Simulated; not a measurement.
Consider SnH5CBr3N2 (CH(NH2)2SnBr3).

The structure was built from a prototype and need not be the compound's stable phase.

The cell holds 12 atoms: 1 C, 5 H, 2 N, 1 Sn and 3 Br. Cell: a = 5.985 Å, b = 5.977 Å, c = 5.986 Å, α = 90.4°, β = 80.6°, γ = 89.7°.

```yaml
crystal:
  lattice:
    - [5.96504, 0.01395, 0.49054]
    - [0.01395, 5.97709, -0.01935]
    - [0.49054, -0.01935, 5.96556]
  atoms:
    - { symbol: C, position: [0.97754, 0.93958, 0.02431] }
    - { symbol: H, position: [0.92059, 0.77491, 0.08656] }
    - { symbol: N, position: [0.87983, 0.02794, 0.86472] }
    - { symbol: N, position: [0.13874, 0.03497, 0.11455] }
    - { symbol: H, position: [0.75733, 0.94271, 0.80010] }
    - { symbol: H, position: [0.20940, 0.95526, 0.23652] }
    - { symbol: H, position: [0.92740, 0.17882, 0.79131] }
    - { symbol: H, position: [0.20723, 0.18681, 0.06272] }
    - { symbol: Sn, position: [0.49275, 0.49886, 0.50535] }
    - { symbol: Br, position: [0.46463, 0.50737, 0.97445] }
    - { symbol: Br, position: [0.49858, 0.96722, 0.49885] }
    - { symbol: Br, position: [0.02486, 0.50043, 0.53770] }
```

The structure was relaxed with PBE-D3(BJ). The runs that relaxed it are not among those shown. PAW set soft_2, made with PBE.

Gaps computed with an electronic-structure code without a self-energy: PBE 1.41 eV.

Question: What gap should G0W0 on PBE give (4×4×4 mesh, 881 empty bands, screening to 150 eV, default PAW files)?

About 2.41 eV: on its mesh the run moves the gap from 1.41 eV by +1.00 eV. Bands and cutoff are finite, so the gap is not at the basis limit. The miss can reach some tenths of an eV and take either sign; the mesh is an error of its own. The many-body steps are scalar-relativistic: spin-orbit coupling is not in them.

Wall times of the underlying runs (PBE, SnH5CBr3N2, 12 atoms, k-mesh 4×4×4, cutoff 420 eV), all on 1 × NVIDIA H100 80GB HBM3 (shared by up to 6 runs) with 3 threads of AMD EPYC 7R13 (Zen 3), shared host:

| run | empty bands | screening cutoff | frequencies | wall time |
| --- | --- | --- | --- | --- |
| SCF and bands | – | – | – | 11 s |
| G0W0 | 881 | 150 eV | contour deformation | 6.7 min |

[Paths, hosts, dates, memory and timing lines, banners, echoed tables and standing remarks are left out of the program output.]

[Logs are printed without paths, hosts, clocks, repeated set-up lines and the standing remarks that a program may print on its own settings, such as how far it seeks lower states.]

[Runs of the session that timed out or met a known fault of the program may be left out.]

[Cells called generated may have been cut or substituted from an entry of the Crystallography Open Database or the Materials Project.]

[Hosts, paths, dates, database ids (printed as entryN), source tags and the programs' standing remarks are cut or masked in the printed files.]
